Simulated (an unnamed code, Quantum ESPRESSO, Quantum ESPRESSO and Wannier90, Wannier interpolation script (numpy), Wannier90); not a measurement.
# 1T CrSeTe monolayer: anomalous Hall and Nernst conductivities from Wannier functions

Aim: the intrinsic anomalous Hall and Nernst conductivities of 1T CrSeTe monolayer, and how far they are converged.

Program: Quantum ESPRESSO and Wannier90. Level of theory: PBE with U = 1.75 eV on Cr, plane waves, spinors with spin–orbit coupling; Wannier interpolation. Results are calculated unless marked as measured.

### 1. Starting point

The cell holds 3 atoms: 1 Cr, 1 Se and 1 Te. Cell: a = 3.677 Å, b = 3.677 Å, c = 16.080 Å, α = 90.0°, β = 90.0°, γ = 120.0°. own sheet built from covalent radii, 13 A of vacuum; start for a relaxation. Vacuum lies along c.

 

### 2. Coarse relaxation

The built sheet is only a guess, so atoms and in-plane cell are relaxed first, cheaply: no spin–orbit coupling and a coarse mesh. The height of the cell is held.

Input file input.yaml:

```yaml
crystal:
  lattice:
    - [3.67696, 0.0, 0.0]
    - [-1.83848, 3.184341, 0.0]
    - [0.0, 0.0, 16.08]
  atoms:
    - { symbol: Cr, position: [0.0, 0.0, 0.50622993], spin: 3.0 }
    - { symbol: Se, position: [0.33333333, 0.66666667, 0.59275502] }
    - { symbol: Te, position: [0.66666667, 0.33333333, 0.40101504] }
magnetization:
  spin_polarized: true
kpoints:
  mp_grid: { grid: [5, 5, 1] }
scf:
  occupations: { method: fermi_dirac, width: 0.05 }
  max_iter: 100
hamiltonian:
  xc: pbe
  hubbard: { sites: [{ species: Cr, l: d, u_eff: 1.75 }] }
relax:
  adjacent_minimum: "off"
  f_tol: 0.05
  max_steps: 40
  cell: { fix: [c, alpha, beta] }
```

Command:

```bash
$ dft run input.yaml --threads 4 --pin off --max-ram 10240MiB --backend cpu --events-out ev --progress --plain --runs-dir out
```

Numbers of over 12 decimals in the logs are rounded to 6 here.

The log of the run:

```text
Cr: projections on atomic orbitals take those of the free atom [Ne] 3s2 3p6 3d5 4s1, of charge +0.00 (hamiltonian.pseudopotentials.projection_atoms); the dataset's partial waves leave at most 7.0e-7 of an orbital's norm unspanned inside its sphere
[...]
F+E_penalty+E_count = -15826.57555431 eV   max|allowed force component| = 4.589e-3 eV/Å   (the final SCF, on the basis selected at the relaxed cell)
  cell:  # Å, volume = 181.8682 Å³
    - [3.613849, 0.0, 0]
    - [-1.806925, 3.129685, 0]
    - [0, 0, 16.08]
  atoms:
    - { symbol: Cr, position: [3.312324382763506e-18, 0, 0.510815] }
    - { symbol: Se, position: [0.333333, 0.666667, 0.594053] }
    - { symbol: Te, position: [0.666667, 0.333333, 0.395132] }
[key lines of the parts left out:]
SCF converged after 8 iterations
Magnetization: 2.6405 μB (24.3202 up, 21.6798 down)
Free energy (F): -15826.575554 eV
Fermi energy:    0.489808 eV
P = ⅓ Tr σ = -0.0162 GPa (-0.162 kbar)
```

Elapsed: 12 s, on 4 threads of Arm Neoverse V1, shared host; peak memory 0.58 GiB; 40 s of CPU time.

Relaxation path:

| step | energy less that of the first step (eV) | largest force component (eV/Å) | pressure (GPa) | volume (Å³) |
| --- | --- | --- | --- | --- |
| 1 | 0.0000 | 1.0114 | -0.08 | 188.28 |
| 2 | -0.0621 | 0.2685 | -0.60 | 183.11 |
| 3 | -0.0716 | 0.1649 | 0.16 | 181.46 |
| 4 | -0.0735 | 0.0046 | -0.02 | 181.87 |
| 5* | -0.0731 | 0.0046 | -0.02 | 181.87 |

Relaxation steps marked * repeat the geometry before them on a plane-wave basis chosen anew for their cell, so energy and pressure can jump there.

The run keeps the 6 symmetry operations that it works with, so distortions that break them were not tested.

| cell as run | before | after | change |
| --- | --- | --- | --- |
| a (Å) | 3.677 | 3.614 | -1.7 % |
| b (Å) | 3.677 | 3.614 | -1.7 % |

The atoms that moved most (Å, along periodic axes as changes of fractional coordinates times the final cell, across vacuum about the mean position):

| atom | dx | dy | dz | length |
| --- | --- | --- | --- | --- |
| Te3 | 0.000 | 0.000 | -0.095 | 0.095 |
| Cr1 | 0.000 | 0.000 | 0.074 | 0.074 |
| Se2 | 0.000 | 0.000 | 0.021 | 0.021 |

The relaxed structure:

```cif
data_structure
_symmetry_space_group_name_H-M 'P 1'
_symmetry_Int_Tables_number 1
_cell_length_a 3.6138
_cell_length_b 3.6138
_cell_length_c 16.0800
_cell_angle_alpha 90.000
_cell_angle_beta 90.000
_cell_angle_gamma 120.000
_cell_volume 181.87
loop_
_atom_site_label
_atom_site_type_symbol
_atom_site_fract_x
_atom_site_fract_y
_atom_site_fract_z
_atom_site_occupancy
Cr1 Cr 0.00000 0.00000 0.51081 1
Se2 Se 0.33333 0.66667 0.59405 1
Te3 Te 0.66667 0.33333 0.39513 1
```

### 3. Relaxation

A finer mesh and a tighter force limit finish the relaxation; a new start also renews the basis for the changed cell.

input.yaml, the sections that differ from step 2:

```yaml
crystal:
  lattice:
    - [3.6138493811, 0.0, 0.0]
    - [-1.8069246906, 3.1296853695, 0.0]
    - [0.0, 0.0, 16.08]
  atoms:
    - { symbol: Cr, position: [0.0, 0.0, 0.5108146487], spin: 3.0 }
    - { symbol: Se, position: [0.3333333333, 0.6666666667, 0.5940530353] }
    - { symbol: Te, position: [0.6666666667, 0.3333333333, 0.395132306] }
kpoints:
  mp_grid: { grid: [8, 8, 1] }
relax:
  adjacent_minimum: "off"
  f_tol: 0.01
  max_steps: 60
  cell: { fix: [c, alpha, beta] }
# magnetization, scf, hamiltonian: as in step 2
```

The log of the run:

```text
[...]
Crystal: 3 atoms, lattice volume = 181.868 Å³
Basis set: ecut = 420 eV, 3509 PW (Γ), exchange–correlation on 50×50×216 points (8 copies of the dense FFT grid, shifted against one another)
Bands: 30, of which v1, the nominal top of the filled ones, is band 23 counted from 1 (22 counted from 0)
Symmetry: 6 space group operations
[...]
Occupation matrices written to <dir>
--- Relaxed structure (4 steps of the walk, 4 accepted, 1 SCFs on fresh bases) ---
[...]
cell:  # Å, volume = 176.2442 Å³
    - [3.557534, 2.8417711531025688e-11, 0]
    - [-1.778767, 3.080915, 0]
    - [0, 0, 16.08]
  atoms:
    - { symbol: Cr, position: [0, 0, 0.511481] }
    - { symbol: Se, position: [0.333333, 0.666667, 0.597637] }
    - { symbol: Te, position: [0.666667, 0.333333, 0.390882] }
[key lines of the parts left out:]
SCF converged after 9 iterations
Magnetization: 2.7956 μB (24.3978 up, 21.6022 down)
Free energy (F): -15826.564917 eV
Fermi energy:    0.767968 eV
P = ⅓ Tr σ = -0.0001 GPa (-0.001 kbar)
```

The job ended after 19 s (4 threads; peak memory 0.61 GiB).

Step by step:

| step | energy less that of the first step (eV) | largest force component (eV/Å) | pressure (GPa) | volume (Å³) |
| --- | --- | --- | --- | --- |
| 1 | 0.0000 | 0.1583 | 0.02 | 181.87 |
| 2 | -0.0129 | 0.0512 | -0.14 | 177.95 |
| 3 | -0.0140 | 0.0377 | -0.02 | 176.11 |
| 4 | -0.0141 | 0.0021 | 0.00 | 176.24 |
| 5* | -0.0137 | 0.0022 | 0.00 | 176.24 |

Relaxation steps marked * repeat the geometry before them on a plane-wave basis chosen anew for their cell, so energy and pressure can jump there.

The run keeps the 6 symmetry operations that it works with, so distortions that break them were not tested.

| cell as run | before | after | change |
| --- | --- | --- | --- |
| a (Å) | 3.614 | 3.558 | -1.6 % |
| b (Å) | 3.614 | 3.558 | -1.6 % |

The atoms that moved most (Å, along periodic axes as changes of fractional coordinates times the final cell, across vacuum about the mean position):

| atom | dx | dy | dz | length |
| --- | --- | --- | --- | --- |
| Te3 | 0.000 | 0.000 | -0.068 | 0.068 |
| Se2 | 0.000 | 0.000 | 0.058 | 0.058 |
| Cr1 | 0.000 | 0.000 | 0.011 | 0.011 |

The relaxed structure:

```cif
data_structure
_symmetry_space_group_name_H-M 'P 1'
_symmetry_Int_Tables_number 1
_cell_length_a 3.5575
_cell_length_b 3.5575
_cell_length_c 16.0800
_cell_angle_alpha 90.000
_cell_angle_beta 90.000
_cell_angle_gamma 120.000
_cell_volume 176.24
loop_
_atom_site_label
_atom_site_type_symbol
_atom_site_fract_x
_atom_site_fract_y
_atom_site_fract_z
_atom_site_occupancy
Cr1 Cr 0.00000 0.00000 0.51148 1
Se2 Se 0.33333 0.66667 0.59764 1
Te3 Te 0.66667 0.33333 0.39088 1
```

The net moment goes from 2.64 to 2.80 μB between the two meshes, so the state isn't converged in the mesh.

The relaxations use PAW potentials, the runs below norm-conserving ones.

### 4. The state with spin–orbit coupling

Without spin–orbit coupling the anomalous Hall conductivity of a collinear magnet vanishes, so the run uses two-component states. It also sets the energy scale for the windows of the Wannier step. With the coupling on, the direction of the moments lowers the symmetry and decides which components may be finite.

Starting order: parallel moments, majority spin along (0.00, 0.00, 1.00).

Input file scf.in:

```
&control
  calculation = 'scf', prefix = 'w', outdir = './tmp', pseudo_dir = './pseudo'
/
&system
  ibrav = 0, nat = 3, ntyp = 3
  ecutwfc = 80
  occupations = 'smearing', smearing = 'fd', degauss = 0.003675
  nbnd = 59
  noncolin = .true., lspinorb = .true.
  starting_magnetization(1) = 0.321, angle1(1) = 0.0000, angle2(1) = 0.0000
/
&electrons
  conv_thr = 1e-09, mixing_beta = 0.4, mixing_mode = 'plain', electron_maxstep = 100
/
CELL_PARAMETERS angstrom
 3.55753378 0.00000000 0.00000000
 -1.77876689 3.08091463 0.00000000
 0.00000000 0.00000000 16.08000000
ATOMIC_SPECIES
 Cr 1.0 Cr.upf
 Se 1.0 Se.upf
 Te 1.0 Te.upf
ATOMIC_POSITIONS crystal
 Cr -0.00000000 -0.00000000 0.51148056
 Se 0.33333333 0.66666667 0.59763709
 Te 0.66666667 0.33333333 0.39088234
K_POINTS automatic
 7 7 1 0 0 0
HUBBARD ortho-atomic
 U Cr-3d 1.75
```

Command:

```bash
$ OMP_NUM_THREADS=1 mpirun -n 4 pw.x -nk 4 -in scf.in > scf.out
```

The log of the run:

```text
[excerpt: banner, timings and solver notes left out]
Program PWSCF v.7.5 starts
     bravais-lattice index     =            0
     lattice parameter (alat)  =       6.7228  a.u.
     unit-cell volume          =    1189.3546 (a.u.)^3
     number of atoms/cell      =            3
     number of atomic types    =            3
     number of electrons       =        46.00
     number of Kohn-Sham states=           59
     kinetic-energy cutoff     =      80.0000  Ry
     charge density cutoff     =     320.0000  Ry
     scf convergence threshold =      1.0E-09
     mixing beta               =       0.4000
     number of iterations used =            8  plain     mixing
     Exchange-correlation= PBE
                           (   1   4   3   4   0   0   0)
     Noncollinear calculation with spin-orbit
     Hubbard projectors: ortho-atomic
     Hubbard parameters of DFT+U (Dudarev formulation) in eV:
     U(Cr-3d) =  1.7500
     Internal variables: lda_plus_u =T, lda_plus_u_kind = 0
     Internal variables: orbital_resolved =F, hub_pot_fix =F, apply_U = F
     celldm(1)=   6.722765  celldm(2)=   0.000000  celldm(3)=   0.000000
     celldm(4)=   0.000000  celldm(5)=   0.000000  celldm(6)=   0.000000
     crystal axes: (cart. coord. in units of alat)
               a(1) = (   1.000000   0.000000   0.000000 )
               a(2) = (  -0.500000   0.866025   0.000000 )
               a(3) = (   0.000000   0.000000   4.519985 )
     reciprocal axes: (cart. coord. in units 2 pi/alat)
               b(1) = (  1.000000  0.577350 -0.000000 )
               b(2) = (  0.000000  1.154701  0.000000 )
               b(3) = (  0.000000 -0.000000  0.221240 )
     PseudoPot. # 1 for Cr read from file:
     ./pseudo/Cr.upf
     Pseudo is Norm-conserving + core correction, Zval = 14.0
     Generated using ONCVPSP code by D. R. Hamann
     PseudoPot. # 2 for Se read from file:
     ./pseudo/Se.upf
     Pseudo is Norm-conserving + core correction, Zval = 16.0
     Generated using ONCVPSP code by D. R. Hamann
     PseudoPot. # 3 for Te read from file:
     ./pseudo/Te.upf
     Pseudo is Norm-conserving + core correction, Zval = 16.0
     Generated using ONCVPSP code by D. R. Hamann
     atomic species   valence    mass     pseudopotential
     Cr               14.00     1.00000     Cr( 1.00)
     Se               16.00     1.00000     Se( 1.00)
[... cut ...]
   -35.0258 -35.0058 -34.9865 -34.9765 -11.1809 -10.9821  -9.2735  -9.1956
    -4.2192  -3.7617  -3.2334  -3.0676  -2.2722  -1.8512  -1.3535  -1.2015
    -0.9578  -0.8594  -0.7929  -0.5082  -0.3428  -0.2370   0.3220   2.2732
     2.7211   3.3277   4.1196   4.2748   4.5693   4.8949   5.5635   6.2291
     7.2196   7.4881   8.3052
          k =-0.2857 0.4949 0.0000 ( 14378 PWs)   bands (ev):
   -71.5946 -68.2572 -46.7272 -46.6785 -46.6654 -46.6510 -45.8549 -45.7997
   -45.7795 -45.7643 -45.7594 -45.7506 -43.4270 -43.0889 -42.6809 -39.8993
   -39.5907 -39.2945 -36.5306 -36.5150 -36.4573 -36.4518 -35.0839 -35.0576
   -35.0261 -35.0060 -34.9864 -34.9764 -11.1365 -10.9410  -9.1857  -9.1059
    -3.6159  -3.3068  -3.1695  -2.8037  -2.6876  -2.1283  -1.9646  -1.5987
    -1.4322  -1.2183  -0.9290  -0.5999  -0.4293  -0.1681   0.1537   1.8981
     2.7327   3.5143   3.9584   4.3866   4.5348   4.8709   5.8873   6.4428
     7.1772   7.6917   7.8771
     the Fermi energy is     0.7940 ev
!    total energy              =    -630.02854887 Ry
     estimated scf accuracy    <          8.1E-10 Ry
     smearing contrib. (-TS)   =      -0.00127250 Ry
     internal energy E=F+TS    =    -630.02727636 Ry
     The total energy is F=E-TS. E is the sum of the following terms:
     one-electron contribution =   -1907.42145241 Ry
     hartree contribution      =     952.73250863 Ry
     xc contribution           =    -124.12974030 Ry
     ewald contribution        =     448.71604884 Ry
     Hubbard energy            =       0.07535886 Ry
     total magnetization       =    -0.00     0.00     2.84 Bohr mag/cell
     absolute magnetization    =     3.91 Bohr mag/cell
     convergence has been achieved in  14 iterations
     XML data file, charge density, pseudopotentials, collected wavefunctions
     Called by init_run:
     Called by electrons:
     Called by c_bands:
     Called by *egterg:
     Called by h_psi:
     General routines
     Parallel routines
     Hubbard U routines
=------------------------------------------------------------------------------=
   JOB DONE.
=------------------------------------------------------------------------------=
Note: The following floating-point exceptions are signalling: IEEE_UNDERFLOW_FLAG
Note: The following floating-point exceptions are signalling: IEEE_UNDERFLOW_FLAG
Note: The following floating-point exceptions are signalling: IEEE_UNDERFLOW_FLAG
Note: The following floating-point exceptions are signalling: IEEE_UNDERFLOW_FLAG
Note: The following floating-point exceptions are signalling: IEEE_UNDERFLOW_FLAG
Note: The following floating-point exceptions are signalling: IEEE_UNDERFLOW_FLAG
Note: The following floating-point exceptions are signalling: IEEE_UNDERFLOW_FLAG
```

Hardware: 4 MPI ranks.

Numbers from this step:

* Fermi energy: 0.794 eV
* magnetization: 0, 0, 2.84 μB
* absolute magnetization: 3.91 μB

Spin moment in the sphere by atom:

| atom | x (μB) | y (μB) | z (μB) | size |
| --- | --- | --- | --- | --- |
| Cr1 | 0.00 | 0.00 | 2.99 | 2.99 |
| Se2 | 0.00 | 0.00 | -0.23 | 0.23 |
| Te3 | 0.00 | 0.00 | -0.13 | 0.13 |

The run ends ferromagnetic, in the typed pattern.

### 5. Reference path

A path that lies mostly off the mesh serves as the test of the interpolation.

Input file bands.in:

```
&control
  calculation = 'bands', prefix = 'w', outdir = './tmp', pseudo_dir = './pseudo', verbosity = 'low'
/
&system
  ibrav = 0, nat = 3, ntyp = 3
  ecutwfc = 80
  occupations = 'smearing', smearing = 'fd', degauss = 0.003675
  nbnd = 59
  noncolin = .true., lspinorb = .true.
  starting_magnetization(1) = 0.321, angle1(1) = 0.0000, angle2(1) = 0.0000
/
&electrons
  conv_thr = 1e-09, mixing_beta = 0.4, mixing_mode = 'plain', electron_maxstep = 100, diago_full_acc = .true.
/
CELL_PARAMETERS angstrom
 3.55753378 0.00000000 0.00000000
 -1.77876689 3.08091463 0.00000000
 0.00000000 0.00000000 16.08000000
ATOMIC_SPECIES
 Cr 1.0 Cr.upf
 Se 1.0 Se.upf
 Te 1.0 Te.upf
ATOMIC_POSITIONS crystal
 Cr -0.00000000 -0.00000000 0.51148056
 Se 0.33333333 0.66666667 0.59763709
 Te 0.66666667 0.33333333 0.39088234
K_POINTS crystal_b
4
 0.00000000 0.00000000 0.00000000 10
 0.50000000 0.00000000 0.00000000 10
 0.33333333 0.33333333 0.00000000 10
 0.00000000 0.00000000 0.00000000 10
HUBBARD ortho-atomic
 U Cr-3d 1.75
```

Command:

```bash
$ OMP_NUM_THREADS=1 mpirun -n 4 pw.x -nk 4 -in bands.in > bands.out
```

The log of the run:

```text
[excerpt: banner, timings and solver notes left out]
[banner, memory and clock lines left out]
     bravais-lattice index     =            0
     lattice parameter (alat)  =       6.7228  a.u.
     unit-cell volume          =    1189.3546 (a.u.)^3
     number of atoms/cell      =            3
     number of atomic types    =            3
     number of electrons       =        46.00
     number of Kohn-Sham states=           59
     kinetic-energy cutoff     =      80.0000  Ry
     charge density cutoff     =     320.0000  Ry
     Exchange-correlation= PBE
[...]
-45.7812 -45.7643 -45.7593 -45.7511 -43.4104 -43.0928 -42.6665 -39.8839
   -39.5947 -39.2736 -36.5376 -36.5219 -36.4593 -36.4538 -35.0945 -35.0679
   -35.0250 -35.0044 -34.9918 -34.9819 -12.3149 -12.1599 -11.0100 -10.8936
    -3.8328  -3.2691  -1.8218  -1.8099  -1.3861  -0.8978  -0.8337  -0.7482
    -0.2787  -0.0595   0.3008   2.1586   2.1930   2.6829   2.7822   3.5768
     3.5789   3.6090   3.6857   4.1060   4.9621   5.1033   5.2036   5.2728
     6.1533   6.1536   6.5556
     XML data file, pseudopotentials, collected wavefunctions
     Hubbard U routines
     Hubbard U routines
```

### 6. Non-self-consistent run

This interface needs every point of a uniform mesh, without symmetry, and many empty states for the outer window.

Input file nscf.in:

```
&control
  calculation = 'nscf', prefix = 'w', outdir = './tmp', pseudo_dir = './pseudo', verbosity = 'low'
/
&system
  ibrav = 0, nat = 3, ntyp = 3
  ecutwfc = 80
  occupations = 'smearing', smearing = 'fd', degauss = 0.003675
  nbnd = 122
  noncolin = .true., lspinorb = .true.
  starting_magnetization(1) = 0.321, angle1(1) = 0.0000, angle2(1) = 0.0000
  nosym = .true., noinv = .true.
/
&electrons
  conv_thr = 1e-09, mixing_beta = 0.4, mixing_mode = 'plain', electron_maxstep = 100, diago_full_acc = .true.
/
CELL_PARAMETERS angstrom
 3.55753378 0.00000000 0.00000000
 -1.77876689 3.08091463 0.00000000
 0.00000000 0.00000000 16.08000000
ATOMIC_SPECIES
 Cr 1.0 Cr.upf
 Se 1.0 Se.upf
 Te 1.0 Te.upf
ATOMIC_POSITIONS crystal
 Cr -0.00000000 -0.00000000 0.51148056
 Se 0.33333333 0.66666667 0.59763709
 Te 0.66666667 0.33333333 0.39088234
K_POINTS crystal
25
 0.0000000000 0.0000000000 0.0000000000 0.04000000
 0.0000000000 0.2000000000 0.0000000000 0.04000000
 0.0000000000 0.4000000000 0.0000000000 0.04000000
 ... (the rest of the uniform mesh)
HUBBARD ortho-atomic
 U Cr-3d 1.75
```

Command:

```bash
$ OMP_NUM_THREADS=1 mpirun -n 4 pw.x -nk 4 -in nscf.in > nscf.out
```

The log of the run:

```text
[excerpt: banner, timings and solver notes left out]
[banner, memory and clock lines left out]
     bravais-lattice index     =            0
     lattice parameter (alat)  =       6.7228  a.u.
     unit-cell volume          =    1189.3546 (a.u.)^3
     number of atoms/cell      =            3
     number of atomic types    =            3
     number of electrons       =        46.00
     number of Kohn-Sham states=          122
     kinetic-energy cutoff     =      80.0000  Ry
     charge density cutoff     =     320.0000  Ry
[...]
13.3427  13.4244  13.7506  13.8108  14.4757  14.5023  14.8523  14.9007
    15.0860  15.1306  15.3455  15.4328  16.1945  16.2663  16.4696  16.5405
    17.1261  17.1685  17.2633  17.4875  17.6143  17.7384  17.9658  18.0223
    18.3561  18.5213  18.6552  18.6688  18.7171  18.7889  19.0162  19.1033
    20.2641  20.3996  20.5620  20.7090  21.0236  21.1352  21.7866  21.8582
    22.0610  22.1300
     the Fermi energy is     0.8392 ev
     (compare with:     0.7940 eV, computed in scf)
     XML data file, pseudopotentials, collected wavefunctions
     Hubbard U routines
     Hubbard U routines
```

### 7. Overlaps, projections and spin matrices

Overlaps between neighbouring points give spreads and the position operator; the spin matrices serve the spin current.

Input file pw2wan.in:

```
&inputpp
  outdir = './tmp', prefix = 'w', seedname = 'w'
  write_mmn = .true., write_amn = .true., write_spn = .true., spn_formatted = .true.
/
```

Command:

```bash
$ OMP_NUM_THREADS=1 mpirun -n 4 pw2wannier90.x -in pw2wan.in > pw2wannier90.out
```

The log of the run:

```text
[excerpt: banner, timings and solver notes left out]
[banner, memory and clock lines left out]
     Reading nscf_save data
     ./tmp/w.save/
     IMPORTANT: XC functional enforced from input :
     Exchange-correlation= PBE
                           (   1   4   3   4   0   0   0)
     Any further DFT definition will be discarded
     Please, verify this is what you really want
     Reading collected, re-writing distributed wavefunctions
      Spin CASE ( non-collinear )
  Wannier mode is: standalone
  -----------------
  *** Reading nnkp
  -----------------
[...]
0.000000    0.000000    2.311882  2  1  1    1.000000
[... cut ...]
  *** Compute  A projections
  Number of local k points =       25
  AMN calculated
  ---------------
  *** Compute  M
  ---------------
  Number of local k points =       25
  MMN calculated
  ------------------
  *** Compute  Spin
  ------------------
  Number of local k points =       25
  SPIN calculated
  *** Orbital terms are not computed
  *** SHC terms are not computed
  ----------------
  *** Write bands
  ----------------
  *** Plot info is not printed
  *** Parity info is not printed
  ------------
  *** Stop pp
  ------------
     Internal routines:
     Internal routines:
```

(Part 1 of 3 ends here.)

[Logs and program files are shortened in this print: banners, set-up blocks, solver, clock and traceback lines can be left out without a mark of their own.]

[Logs are printed without paths, hosts, clocks, repeated set-up lines and the standing remarks that a program may print on its own settings, such as how far it seeks lower states.]

[Hosts, paths, dates, database ids (printed as entryN), source tags and the programs' standing remarks are cut or masked in the printed files.]

[Where a cell is said to come from a database of computed structures, the database is the Materials Project.]

[Lattice constants of own cells that a recipe calls measured were typed without a cited source.]
